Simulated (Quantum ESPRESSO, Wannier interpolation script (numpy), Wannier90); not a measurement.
# Berry curvature and Hall response of 2H VS2 monolayer, part 3 of 3

Wanted: a Wannier model of 2H VS2 monolayer with spin–orbit coupling, checked against the run, and its Hall response.

Quantum ESPRESSO and Wannier90; PBE with U = 1.6 eV on V, plane waves, spinors with spin–orbit coupling; Wannier interpolation.

So far. Step 3 (Relaxation): Over 2 geometries the lattice constant goes from 3.200 to 3.200 Å and the thickness between the outer atoms from 2.99 to 2.99 Å; the total force ends at 0.0011 eV/Å. Step 4 (The state with spin–orbit coupling): The run ends ferromagnetic, in the typed pattern.

## Step 10: Hall conductivity by postw90

Level of this step: PBE+U plane-wave DFT on spinors with spin-orbit coupling, PseudoDojo norm-conserving fully relativistic potentials; Wannier interpolation, rigid bands, intrinsic parts; majority spin along the axis (Wannier90).

postw90 sums the same curvature point by point at zero temperature, here on a coarse mesh as a check of size and sign.

Input file w.win:

```
(the same file with)
berry = true
berry_task = ahc
berry_kmesh = 55 55 1
berry_curv_adpt_kmesh = 3
berry_curv_adpt_kmesh_thresh = 100
fermi_energy_min = -1.5781
fermi_energy_max = 0.4219
fermi_energy_step = 0.1
```

Command:

```sh
> OMP_NUM_THREADS=1 mpirun -n 4 postw90.x w > ahc.out
```

The program printed:

```text
[excerpt: banners, tables of k-points and intermediate centres left out]
                                    SYSTEM
                                    ------
                              Lattice Vectors (Ang)
                    a_1     3.199558   0.000000   0.000000
                    a_2    -1.599779   2.770898   0.000000
                    a_3     0.000000   0.000000  16.340000
                   Unit Cell Volume:     144.86472  (Ang^3)
                        Reciprocal-Space Vectors (Ang^-1)
                    b_1     1.963767   1.133781  -0.000000
                    b_2     0.000000   2.267563   0.000000
                    b_3     0.000000  -0.000000   0.384528
 *----------------------------------------------------------------------------*
 |   Site       Fractional Coordinate          Cartesian Coordinate (Ang)     |
 +----------------------------------------------------------------------------+
 | v    1   0.00000   0.00000   0.50000   |    0.00000   0.00000   8.17000    |
 | s    1   0.33333   0.66667   0.59136   |   -0.00000   1.84727   9.66284    |
 | s    2   0.33333   0.66667   0.40864   |   -0.00000   1.84727   6.67716    |
 *----------------------------------------------------------------------------*
 *-------------------------------- POSTW90 -----------------------------------*
 |  Number of Wannier Functions               :                28             |
 |  Number of electrons per state             :                 1             |
 |  Scissor shift applied to conduction bands :             0.000             |
 |  Number of valence bands                   :       not defined             |
 |  Fermi energy     :      21 steps from   -1.578 to    0.422 eV             |
 |  Output verbosity (1=low, 5=high)          :                 1             |
[... cut ...]
 ==========    -1.6852     0.3471    -1.2397
 Fermi energy (ev):   -0.5781
  Points triggering refinement:    0( 0.00%)
 AHC (S/cm)       x          y          z
 ==========     0.0095    -0.0091     3.7043
 Fermi energy (ev):   -0.4781
  Points triggering refinement:    0( 0.00%)
 AHC (S/cm)       x          y          z
 ==========    -0.0000    -0.0004     0.0024
 Fermi energy (ev):   -0.3781
  Points triggering refinement:    0( 0.00%)
 AHC (S/cm)       x          y          z
 ==========    -0.0000    -0.0004     0.0024
 Fermi energy (ev):   -0.2781
  Points triggering refinement:    0( 0.00%)
 AHC (S/cm)       x          y          z
 ==========     1.3777    -1.4129    -1.0051
 Fermi energy (ev):   -0.1781
  Points triggering refinement:    0( 0.00%)
 AHC (S/cm)       x          y          z
 ==========     1.7206    -3.4616    -3.1113
 Fermi energy (ev):   -0.0781
  Points triggering refinement:    0( 0.00%)
 AHC (S/cm)       x          y          z
 ==========     2.6205    -2.8114     2.7654
 Fermi energy (ev):    0.0219
  Points triggering refinement:    0( 0.00%)
 AHC (S/cm)       x          y          z
 ==========    -1.9436     2.2704     3.9878
 Fermi energy (ev):    0.1219
  Points triggering refinement:    0( 0.00%)
 AHC (S/cm)       x          y          z
 ==========    -6.0565    -0.3787    -5.2590
 Fermi energy (ev):    0.2219
  Points triggering refinement:    0( 0.00%)
 AHC (S/cm)       x          y          z
 ==========    -2.2656     0.6544    34.6361
 Fermi energy (ev):    0.3219
  Points triggering refinement:    0( 0.00%)
 AHC (S/cm)       x          y          z
 ==========     0.1077     1.0692    43.4814
 Fermi energy (ev):    0.4219
  Points triggering refinement:    4( 0.13%)
 AHC (S/cm)       x          y          z
 ==========    -4.0842     0.9325    85.9611
 *===========================================================================*
 *===========================================================================*
 All done: postw90 exiting
```

T = 0 K, mesh [55, 55, 1]. Table of anomalous Hall conductivity, xy by shift of the Fermi energy, zero at the Fermi energy typed for the model:

```csv
shift of the Fermi energy (eV),"anomalous Hall conductivity, xy (e²/h)"
-1.000,0.32
-0.900,0.976
-0.800,0.043
-0.700,0.009
-0.600,0
-0.500,-0.004
-0.400,0.005
-0.300,-0.013
-0.200,0.011
-0.100,-0.005
0.000,0.016
0.100,0
0.200,0
0.300,-0.004
0.400,-0.013
0.500,0.012
0.600,0.017
0.700,-0.022
0.800,0.146
0.900,0.183
1.000,0.363
```

The scan is centred on the Fermi energy typed for the model. At zero temperature and on this coarse mesh it is a rough check.

## Step 11: Berry-phase sums

The Berry curvature peaks sharply where spin–orbit coupling splits states near the Fermi energy, so the sum is repeated on finer meshes, and a temperature smooths the occupation step.

A script takes Wannier90's subspace and gauge as they are, with no iterations of its own, and reads the exact spin matrices. Pairs of states closer than 0.02 eV are damped in the spin and orbital sums (the key broadening serves the optics alone). Meshes are rounded to multiples of the Wannier mesh, and the results are averaged over the point group, which imposes its zeros and equalities. The cell holds 16.3 Å along the normal, vacuum included. Logs give S/cm of that cell; tables and results give the sheet's conductance, and components with a current or field along the normal have no meaning. The axis is that of the majority spin, which the programs print as a positive magnetization.

Input file berry.in:

```
seed = w
model = wannier90
reduce_mesh = true
fermi_energy = -0.57807
temperature = 100
threads = 4
moments = -0.000 0.000 1.029  0.000 -0.000 -0.110  -0.000 0.000 -0.110
meshes = 60 60 1  125 125 1  190 190 1
outer_window = -14.95 22.02
frozen_window = -14.95 2.77
broadening = 0.1
plane = -0.5 -0.5 -0.0  1 0 0  0 1 0
plane_points = 61
filled_bands = 17
```

Command:

```sh
> python berry.py berry.in
```

The program printed:

```text
Wannier interpolation of Berry-phase quantities

 bands 94, functions 28, k-points 25 (5 5 1), neighbours 8
 states in the outer window: 76 to 93; frozen: 25 to 26
 subspace: Omega_I = 24.3065 A^2 [...]; least singular value of the projections 3.59e-02; [...]; share on the trial orbitals 0.9261
 total spread 41.9624 A^2
   n      centre (A)                     spread (A^2)
   1    0.0492   -0.0290    8.1700     7.8284
   2    0.0258   -0.0169    8.1700     7.9155
   3    0.0014   -0.0022    8.1700     0.8276
   4    0.0009   -0.0062    8.1700     1.0361
   5   -0.0003   -0.0064    8.1700     0.8747
   6   -0.0004   -0.0033    8.1700     0.9421
[...]
sums are averaged over 12 operations of the point group (6 with time reversal)
 model ready after 1 s

 anomalous Hall conductivity at the Fermi level (S/cm)
   mesh            T = 0: yz          zx          xy    |  T: yz          zx          xy       seconds   points summed
   60   60    1          0.0         0.0        -1.5  |         0.0         0.0         1.9       1.4      3600
  125  125    1          0.0         0.0         7.4  |         0.0         0.0         9.5       1.2      2925
  190  190    1          0.0         0.0         9.8  |         0.0         0.0         9.8       2.5      6500
 mesh 60 60 1: spin Hall z:xy x:yz y:zx       0.2      -0.2       0.5; orbital     -65.6      -2.8      84.8; Nernst   0.000   0.000   0.007
 mesh 125 125 1: spin Hall z:xy x:yz y:zx      -1.7      -0.2       0.5; orbital     -63.7      -2.8      83.2; Nernst   0.000   0.000  -0.043
 mesh 190 190 1: spin Hall z:xy x:yz y:zx      -1.8      -0.2       0.5; orbital     -65.6      -2.8      83.4; Nernst   0.000   0.000  -0.050
 largest part removed by the averaging on the shifted mesh 60 60 1 (noise of model and mesh): ahc 0, shc 0, ohc 15

 at the Fermi level, T = 100 K: states below 16.990, density of states 0.083 /eV a cell
 anomalous Nernst conductivity yz zx xy (A/(m K)):     0.000     0.000    -0.050
 plasma energies xx yy zz (eV):    0.650    0.650    0.000
 spin moment of the model (muB):    0.000    0.000    0.990
 orbital moment about the atoms (muB):   0.0000   0.0000  -0.0196
 spin Hall conductivity ((hbar/e) S/cm); rows current, columns field
   x         0.0        0.0        0.0
             0.0        0.0       -0.2
             0.0       -0.5        0.0
   y         0.0        0.0        0.2
             0.0        0.0        0.0
             0.5        0.0        0.0
   z         0.0       -1.8        0.0
             1.8        0.0        0.0
             0.0        0.0        0.0
 orbital (atom-centred) Hall conductivity ((hbar/e) S/cm); rows current, columns field
   x         0.0        0.0        0.0
             0.0        0.0       -2.8
             0.0      -83.4        0.0
   y         0.0        0.0        2.8
             0.0        0.0        0.0
            83.4        0.0        0.0
   z         0.0      -65.6        0.0
            65.6        0.0        0.0
             0.0        0.0        0.0
[...]
curvature map on 61 x 61 points: largest |Omega| x y z (A^2)        0.0        0.0       58.7

 hybrid Wannier centres of the lowest 17 bands of the model
   normal  place   least direct gap (eV)   Chern number
   b3      0.0          0.666                  0

 done after 8 s
```

Run time: 8.6 s. Hardware: 4 threads; peak memory 0.19 GiB.

The model misses the run's bands near the Fermi energy by more than 50 meV r.m.s. or 400 meV, so its sums are not taken as properties.

Read from the output:

```yaml
least_singular_value_of_the_projections: 0.03586
miss_along_the_path_near_the_fermi_energy_r_m_s: 0.0868 eV
miss_along_the_path_near_the_fermi_energy_largest: 0.488 eV
```

## Step 12: Results

| Item | Value |
| --- | --- |
| Hall conductivities | none obtained |

No Hall value is taken from this chain: the model missed its limits, as told above.

[Logs and program files are shortened in this print: banners, set-up blocks, solver, clock and traceback lines can be left out without a mark of their own.]

[Logs are printed without paths, hosts, clocks, repeated set-up lines and the standing remarks that a program may print on its own settings, such as how far it seeks lower states.]

[Hosts, paths, dates, database ids (printed as entryN), source tags and the programs' standing remarks are cut or masked in the printed files.]

[Where a cell is said to come from a database of computed structures, the database is the Materials Project.]

[Lattice constants of own cells that a recipe calls measured were typed without a cited source.]

[This study's Quantum ESPRESSO runs used version 7.5.]
